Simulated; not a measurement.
**Band gap of MoSTe/MoSTe (bilayer of trigonal-prismatic sheets) from density functionals to GW**

Which level of theory is worth its cost for the gap of MoSTe/MoSTe (bilayer of trigonal-prismatic sheets)?

Program: an electronic-structure code. Level of theory: density functionals, hybrids and G0W0, plane waves, PAW. Results are calculated unless marked as measured.

**1. Starting point**

The cell holds 6 atoms: 2 Mo, 2 S and 2 Te. Its edges and angles: a = 3.326 Å, b = 3.326 Å, c = 43.700 Å, α = 90.0°, β = 90.0°, γ = 120.0°. Regions: layer 1 (MoSTe), 3 atoms (1 Mo, 1 S and 1 Te); layer 2 (MoSTe), 3 atoms (1 Mo, 1 S and 1 Te). Vacuum lies along c.

The structure was relaxed with PBE-D3(BJ). At the settings of the band run the largest force is still 0.15 eV/Å. The runs that relaxed it are not among those shown. Spin-orbit coupling is left out unless a step names it. The Coulomb interaction is cut off across the vacuum.

**2. PBE on the 6×6×1 mesh**

The cheap functional maps the bands first; the places of the edges decide which points the dearer methods must see.

This step: DFT, PBE, plane waves, PAW; PAW set soft_1.

input.yaml

```yaml
crystal:
  lattice:
    - [3.3255730885, 0.0, 0.0]
    - [-1.6627865443, 2.8800307768, 0.0]
    - [0.0, 0.0, 43.7]
  atoms:
    - { symbol: Mo, position: [0.3333333333, 0.6666666667, 0.4264912392] }
    - { symbol: S, position: [0.6666666667, 0.3333333333, 0.460264441] }
    - { symbol: Te, position: [0.6666666667, 0.3333333333, 0.3827576964] }
    - { symbol: Mo, position: [0.3333333333, 0.6666666667, 0.5735087608] }
    - { symbol: S, position: [0.6666666667, 0.3333333333, 0.539735559] }
    - { symbol: Te, position: [0.6666666667, 0.3333333333, 0.6172423036] }
  periodic: [true, true, false]
kpoints:
  mp_grid: { grid: [6, 6, 1] }
  band_path:
    path:
      - [0, 0, 0]
      - [0.5, 0, 0]
      - [0.3333333333333, 0.3333333333333, 0]
      - [0, 0, 0]
    npoints: 10
hamiltonian:
  xc: pbe
  pseudopotentials: { kind: paw, paw: { folder: soft_1 } }
scf:
  occupations: { method: fermi_dirac, width: 0.02 }
  n_extra_bands: 6
output:
  eigenvalues: true
  forces: true
  stress: true
  write_density: true
  write_potential: true
  elf: true
  volumetric_format: npy
```

Started as:

```
dft run input.yaml --threads 8 --pin off --max-ram 17510MiB --backend cpu --events-out ev --progress --plain --runs-dir out
```

Numbers of over 12 decimals in the logs are rounded to 6 here.

Log:

```text
scf.n_extra_bands = 6 over 36 filled bands (N_el = 72.0): the run solves 42 bands
Engine: dft, aarch64-unknown-linux-gnu
Pseudopotentials: kind: paw
Pseudopotential: Mo, paw, valence charge 14, recommended cutoff 420 eV (normal), soft_1/Mo.paw
Pseudopotential: S, paw, valence charge 6, recommended cutoff 420 eV (normal), soft_1/S.paw
Pseudopotential: Te, paw, valence charge 16, recommended cutoff 420 eV (normal), soft_1/Te.paw
Functional definition: PBE
  parameter kappa = 0.804
  parameter beta = 0.066725
  exchange = pbe_x(kappa = kappa, mu = beta*pi^2/3)
  correlation = pbe_c(beta = beta)
Crystal: 6 atoms, lattice volume = 418.548 Å³
Basis set: ecut = 420 eV, 8295 PW (Γ), exchange–correlation on 48×48×600 points (8 copies of the dense FFT grid, shifted against one another)
Bands: 42, of which v1, the nominal top of the filled ones, is band 36 counted from 1 (35 counted from 0)
Symmetry: 12 space group operations
Space group: P-6m2 (ITA 187), of the structure as read, at distance tolerance 7.5e-5 Å
k-points: 7 of 36 (time reversal used)
Non-local potential: Mo, projectors of the file, l = 0: 3, l = 1: 2, l = 2: 2, l = 3: 1
Non-local potential: S, projectors of the file, l = 0: 2, l = 1: 2, l = 2: 1
Non-local potential: Te, projectors of the file, l = 0: 2, l = 1: 2, l = 2: 2, l = 3: 1
PAW form: soft (Blöchl's): semilocal exchange-correlation on the pseudo side does not see the compensation charge
PAW one-centre angular grid: Mo, 590 points (default); XC on 64 Gauss nodes
PAW one-centre angular grid: S, 110 points (default); XC on 64 Gauss nodes
PAW one-centre angular grid: Te, 590 points (default); XC on 64 Gauss nodes
Initial density: superposition of atomic densities (neutral atoms: chi_scale 0, normalization atom)
Initial wavefunctions: pseudopotential atomic-orbital guess
Functional: x = pbe(κ = 0.804, μ = 0.219515), c = pbe(β = 0.066725)
SCF iter   1: F=—  HF=-25681.604515 eV  |F-HF|=—  |Δ(HF+E_count)|=         —  Δρ=3.70e-2  dr2=1.08e1  ethr=3.10e-3  ⟨swp⟩=16.6  Hψ=2042  notcnv=0
preconditioner: auto → Resta (q_TF=auto, 2.035 Å⁻¹)  ε∞=3.0  [insulator: Δε(μ)=1.065 eV  Ē_g=7.685 eV  σ=0.020 eV  W_gap=1.00  n_scr=28 (ndim 8)  ℏωp=10.9 eV  f_vac=0.667  D(μ)=0.00/eV (n_scr^D=0)  ε∞_Penn≈3.0  vacuum switching on, ρ_ref=4.3e-3 e/Å³]
SCF iter   2: F=—  HF=-25680.207317 eV  |F-HF|=—  |Δ(HF+E_count)|=    1.40e0  Δρ=2.11e-2  dr2=7.69e0  ethr=3.10e-3  ⟨swp⟩=4.4  Hψ=797  notcnv=0  defer=12
preconditioner: auto → LDOS  [insulator: Δε(μ)=0.342 eV  Ē_g=6.862 eV  σ=0.020 eV  W_gap=0.75  n_scr=28 (ndim 8)  ℏωp=10.9 eV  f_vac=0.667  D(μ)=2.10/eV (n_scr^D=12)  ε∞_Penn≈3.5  β→1.0]
SCF iter   3: F=—  HF=-25679.637759 eV  |F-HF|=—  |Δ(HF+E_count)|=   5.70e-1  Δρ=1.05e-2  dr2=2.41e0  ethr=3.10e-3  ⟨swp⟩=4.6  Hψ=667  notcnv=0  defer=5
SCF iter   4: F=—  HF=-25679.346713 eV  |F-HF|=—  |Δ(HF+E_count)|=   2.91e-1  Δρ=4.87e-3  dr2=2.75e-1  ethr=3.10e-3  ⟨swp⟩=3.1  Hψ=442  notcnv=0  defer=7
SCF iter   5: F=—  HF=-25679.360184 eV  |F-HF|=—  |Δ(HF+E_count)|=   1.35e-2  Δρ=2.77e-3  dr2=3.58e-1  ethr=3.82e-4  ⟨swp⟩=4.1  Hψ=610  notcnv=0  defer=11
SCF iter   6: F=—  HF=-25679.332693 eV  |F-HF|=—  |Δ(HF+E_count)|=   2.75e-2  Δρ=8.31e-4  dr2=8.59e-3  ethr=3.82e-4  ⟨swp⟩=3.3  Hψ=401  notcnv=0  defer=8
SCF iter   7: F=—  HF=-25679.331949 eV  |F-HF|=—  |Δ(HF+E_count)|=   7.44e-4  Δρ=5.44e-4  dr2=4.04e-3  ethr=1.19e-5  ⟨swp⟩=4.1  Hψ=800  notcnv=0  defer=8
SCF iter   8: F=—  HF=-25679.331375 eV  |F-HF|=—  |Δ(HF+E_count)|=   5.74e-4  Δρ=2.73e-4  dr2=9.55e-4  ethr=5.61e-6  ⟨swp⟩=2.3  Hψ=441  notcnv=0  defer=8
SCF iter   9: F=—  HF=-25679.331187 eV  |F-HF|=—  |Δ(HF+E_count)|=   1.89e-4  Δρ=8.50e-5  dr2=1.55e-4  ethr=1.33e-6  ⟨swp⟩=3.4  Hψ=627  notcnv=0  defer=8
SCF iter  10: F=—  HF=-25679.331158 eV  |F-HF|=—  |Δ(HF+E_count)|=   2.87e-5  Δρ=1.77e-5  dr2=1.92e-6  ethr=2.15e-7  ⟨swp⟩=3.4  Hψ=628  notcnv=0  defer=8
SCF iter  11: F=—  HF=-25679.330981 eV  |F-HF|=—  |Δ(HF+E_count)|=   1.76e-4  Δρ=4.45e-6  dr2=7.69e-8  ethr=1.39e-10  ⟨swp⟩=24.3  Hψ=3926  notcnv=0
SCF iter  12: F=-25679.330981 eV  HF=-25679.330981 eV  |F-HF|=3.75e-9  |Δ(HF+E_count)|=   6.29e-8  Δρ=1.08e-6  dr2=7.68e-9  ethr=1.07e-10  ⟨swp⟩=11.4  Hψ=2588  notcnv=0
SCF 1 converged in 12 iterations: F = -25679.330981 eV  dr2 = 7.68e-9
[...]
NSCF: frozen V_eff on 31 k-points
SCF converged after 12 iterations
Free energy (F): -25679.330981 eV
Harris-Foulkes:  -25679.330981 eV  (|F-HF|=3.75e-9)
Internal energy: -25679.330981 eV  (E = F + TS)
E sigma→0 (E₀):  -25679.330981 eV
Entropy (-TS):   -0.000000 eV (-0.000 meV/atom)
Fermi energy:    -3.589055 eV
--- Per-component energies (eV) ---
  E_band       = -1894.540487
  E_kinetic    = 1402.713145
  E_local      = -314653.360299  (includes V_loc(G=0)·N_el)
  E_nonlocal   = 499.773200
  E_hartree    = 156399.538158
  E_xc         = -775.714460
  E_vxc        = -809.517075  (∫ρ·V_xc dr)
  E_paw        = -16984.945671  (= ΣΔE_a)
  E_vpaw       = -1133.222005  (= ΣTr[D̂ρ^β])
  E_aug_tail   = 0.000273  (compensation charges beyond the density's cutoff)
  E_ewald      = 148432.664673
  E_smearing   = -0.000000  (= −TS)
  E_closure    = -0.000000  (closes the sum)
  Σ components = -25679.330981   (vs F -25679.330981, Δ=0.00e0)
--- Forces (eV/Å), atoms counted from 1 ---
  atom   1  Mo    -0.00000000     0.00000000    -0.03680230
  atom   2  S      0.00000000     0.00000000     0.02215221
  atom   3  Te    -0.00000000    -0.00000000    -0.14671276
  atom   4  Mo     0.00000000     0.00000000     0.03680230
  atom   5  S      0.00000000     0.00000000    -0.02215221
  atom   6  Te    -0.00000000     0.00000000     0.14671276
  max |Σ_I F_I| component: 5.55e-17 eV/Å
--- 2D stress c σ (N/m, compression-positive) ---
        4.138192       0.000000       0.000000
        0.000000       4.138192       0.000000
        0.000000       0.000000       0.000000
  P = ½ c Tr σ = 4.1382 N/m
--- Band table (eV; the first three rows and the last of 7) ---
  k-point 0: bands = [... 32 lower, -5.3446, -5.3446, -4.8138, -3.8521, -1.8641 (-1.8641°), -1.8641 (-1.8641°), -1.7659, -1.7659, ... 2 higher]
  k-point 1: bands = [... 32 lower, -5.5599, -5.5585, -4.9104, -4.3214, -2.5231, -2.4281, -2.1011, -1.8872, ... 2 higher]
  k-point 2: bands = [... 32 lower, -5.5119, -5.2627, -5.2516, -5.1413, -3.0773, -2.9741, -2.5417, -2.5046, ... 2 higher]
  k-point 6: bands = [... 32 lower, -6.7120, -6.3108, -4.7539, -4.7444, -3.2366, -3.2356, -2.3753, -2.1821, ... 2 higher]
  ° read free of the cell's end (the report's vacuum.weakly_bound_levels)
```

Elapsed: 6.7 s, on 8 threads of Arm Neoverse V1, shared host; peak memory 1.3 GiB.

The column dr2 measures how far the density is from self-consistency, as an energy; F and HF (Harris–Foulkes) agree once it is small.

This step gave:

| Quantity | Value |
| --- | --- |
| filled bands | 36 |
| gap | 0.5228 eV |
| valence top at | Γ |
| conduction bottom at | k = (0.200, 0.200, 0.000) |
| least direct gap | 1.450 eV |
| cell height | 43.7 Å |
| thickness between outer atoms | 10.25 Å |
| ionisation potential (top face) | 3.852 eV |
| electron affinity (top face) | 3.329 eV |

The gap is indirect, with the least direct gap 0.93 eV higher.

**3. PBE+SOC on the 6×6×1 mesh**

Spin-orbit coupling can split or shift the edges; a non-collinear run measures by how much.

This step: DFT, PBE with spin-orbit coupling, plane waves, PAW; PAW set soft_1.

input.yaml, as its differences from that of step 2:

```diff
@@ -17,13 +17,17 @@
     path:
-      - [0, 0, 0]
-      - [0.5, 0, 0]
-      - [0.3333333333333, 0.3333333333333, 0]
-      - [0, 0, 0]
-    npoints: 10
+      - [0.0, 0.0, 0.0]
+      - [0.5, 0.0, 0.0]
+      - [0.3333333333, 0.3333333333, 0.0]
+      - [0.2, 0.2, 0.0]
+      - [0.1666666667, 0.1666666667, 0.0]
+    npoints: 1
 hamiltonian:
   xc: pbe
-  pseudopotentials: { kind: paw, paw: { folder: soft_1 } }
+  pseudopotentials: { kind: paw_fr, paw: { folder: soft_1 } }
 scf:
   occupations: { method: fermi_dirac, width: 0.02 }
-  n_extra_bands: 6
+  n_extra_bands: 12
+magnetization:
+  noncollinear: true
+  spin_orbit: true
 output:
@@ -32,5 +36 @@
   stress: true
-  write_density: true
-  write_potential: true
-  elf: true
-  volumetric_format: npy
```

Log:

```text
[...]
non-collinear run that drives no moment, with spin-orbit: no starting moment large enough to seed its density (crystal.atoms[].spin), no starting occupations that ask for one, no magnetisation constraint and no magnetic field, so the semilocal B_xc is pinned to zero
Crystal: 6 atoms, lattice volume = 418.548 Å³
Basis set: ecut = 420 eV, 8295 PW (Γ), exchange–correlation on 48×48×600 points (8 copies of the dense FFT grid, shifted against one another)
Bands: 84, of which v1, the nominal top of the filled ones, is band 72 counted from 1 (71 counted from 0)
Symmetry: 12 space group operations + 12 with time reversal
[...]
k-points: 7 of 36 (time reversal used)
Projection manifold: j_resolved (fully-relativistic pseudo-atomic orbitals)
[...]
atom   4  Mo    -0.00000000     0.00000000     0.02347088
  atom   5  S      0.00000000    -0.00000000    -0.02236294
  atom   6  Te    -0.00000000    -0.00000000     0.16012861
  max |Σ_I F_I| component: 3.01e-17 eV/Å
--- 2D stress c σ (N/m, compression-positive) ---
        4.212890       0.000000       0.000000
        0.000000       4.212890       0.000000
        0.000000       0.000000       0.000000
  P = ½ c Tr σ = 4.2129 N/m
--- Band table (eV; the first three rows and the last of 7) ---
  k-point 0: bands = [... 68 lower, -4.7933, -4.7933, -3.8406, -3.8406, -1.8789 (-1.8789°), -1.8789 (-1.8789°), -1.8352 (-1.8352°), -1.8352 (-1.8352°), ... 8 higher]
  k-point 1: bands = [... 68 lower, -4.8986, -4.8986, -4.3113, -4.3113, -2.5381, -2.5381, -2.4521, -2.4521, ... 8 higher]
  k-point 2: bands = [... 68 lower, -5.2143, -5.2143, -5.1214, -5.1214, -3.0683, -3.0683, -2.9566, -2.9566, ... 8 higher]
  k-point 6: bands = [... 68 lower, -4.8297, -4.8227, -4.6467, -4.6365, -3.2402, -3.2401, -3.2135, -3.2128, ... 8 higher]
  ° read free of the cell's end (the report's vacuum.weakly_bound_levels)
[key lines of the parts left out:]
SCF converged after 11 iterations
Magnetization: |M| = 0.0000 μB,  M = (+0.0000, +0.0000, +0.0000) μB
Free energy (F): -25687.093860 eV
Fermi energy:    -3.581788 eV
```

Run time: 25 s. Hardware: 8 threads; peak memory 3.6 GiB; 3.2 min of CPU time.

Numbers from this step:

- gap: 0.5229 eV
- valence top at: Γ
- conduction bottom at: k = (0.200, 0.200, 0.000)
- least direct gap: 1.388 eV
- cell height: 43.7 Å
- thickness between outer atoms: 10.25 Å
- ionisation potential (top face): 3.841 eV
- electron affinity (top face): 3.318 eV

The gap is that of PBE.

**4. HSE06 on the 6×6×1 mesh**

HSE06 mixes in a quarter of exact exchange at short range. Exchange couples all pairs of k points, which makes a full band path dear, so levels are read on the mesh and at chosen points.

This step: DFT, HSE06, plane waves, PAW; PAW set soft_1.

input.yaml, as its differences from that of step 3:

```diff
@@ -24,13 +24,8 @@
 hamiltonian:
-  xc: pbe
-  pseudopotentials: { kind: paw_fr, paw: { folder: soft_1 } }
+  xc: hse06
+  pseudopotentials: { kind: paw, paw: { folder: soft_1 } }
 scf:
-  occupations: { method: fermi_dirac, width: 0.02 }
-  n_extra_bands: 12
-magnetization:
-  noncollinear: true
-  spin_orbit: true
+  occupations: { method: fixed }
+  n_extra_bands: 6
 output:
   eigenvalues: true
-  forces: true
-  stress: true
```

Log:

```text
[...]
davidson cushion auto → on  (no smearing: the cushion is to keep the highest requested band from converging to the state above it; pin scf.eigensolver.cushion to override)
Crystal: 6 atoms, lattice volume = 418.548 Å³
Basis set: ecut = 420 eV, 8295 PW (Γ)
Bands: 42, of which v1, the nominal top of the filled ones, is band 36 counted from 1 (35 counted from 0)
Symmetry: 12 space group operations
[...]
k-points: 7 of 36 (time reversal used)
[...]
k-point 0: bands = [... 32 lower, -5.7931, -5.7931, -5.1886, -4.1685, -1.5104, -1.5104, -1.4089, -1.4089, ... 2 higher]
  k-point 1: bands = [... 32 lower, -6.0455, -6.0440, -5.3334, -4.6986, -2.2936, -2.1915, -1.7570, -1.5770, ... 2 higher]
  k-point 2: bands = [... 32 lower, -6.0022, -5.7328, -5.7217, -5.6164, -2.8867, -2.7800, -2.3207, -2.2836, ... 2 higher]
  k-point 6: bands = [... 32 lower, -7.3792, -6.9591, -5.0805, -5.0683, -3.0989, -3.0980, -2.1116, -1.9131, ... 2 higher]
  the weakly bound empty levels are not read free of the cell's end (exact_exchange)
[key lines of the parts left out:]
Free energy (F): -25693.122251 eV
Fermi energy:    -4.168453 eV
```

It took 88 s on 8 threads; peak memory 7.3 GiB; 11 min of CPU time.

This step gave:

```yaml
gap: 0.9768 eV
valence_top_at: Γ
conduction_bottom_at: k = (0.200, 0.200, 0.000)
least_direct_gap: 1.969 eV
ionisation_potential_top_face: 4.168 eV
electron_affinity_top_face: 3.191 eV
```

The gap stands +0.45 eV against PBE.

[end of part 1 of 2]

[Paths, hosts, dates, memory and timing lines, banners, echoed tables and standing remarks are left out of the program output.]

[Logs are printed without paths, hosts, clocks, repeated set-up lines and the standing remarks that a program may print on its own settings, such as how far it seeks lower states.]

[Runs of the session that timed out or met a known fault of the program may be left out.]

[Cells called generated may have been cut or substituted from an entry of the Crystallography Open Database or the Materials Project.]

[Hosts, paths, dates, database ids (printed as entryN), source tags and the programs' standing remarks are cut or masked in the printed files.]
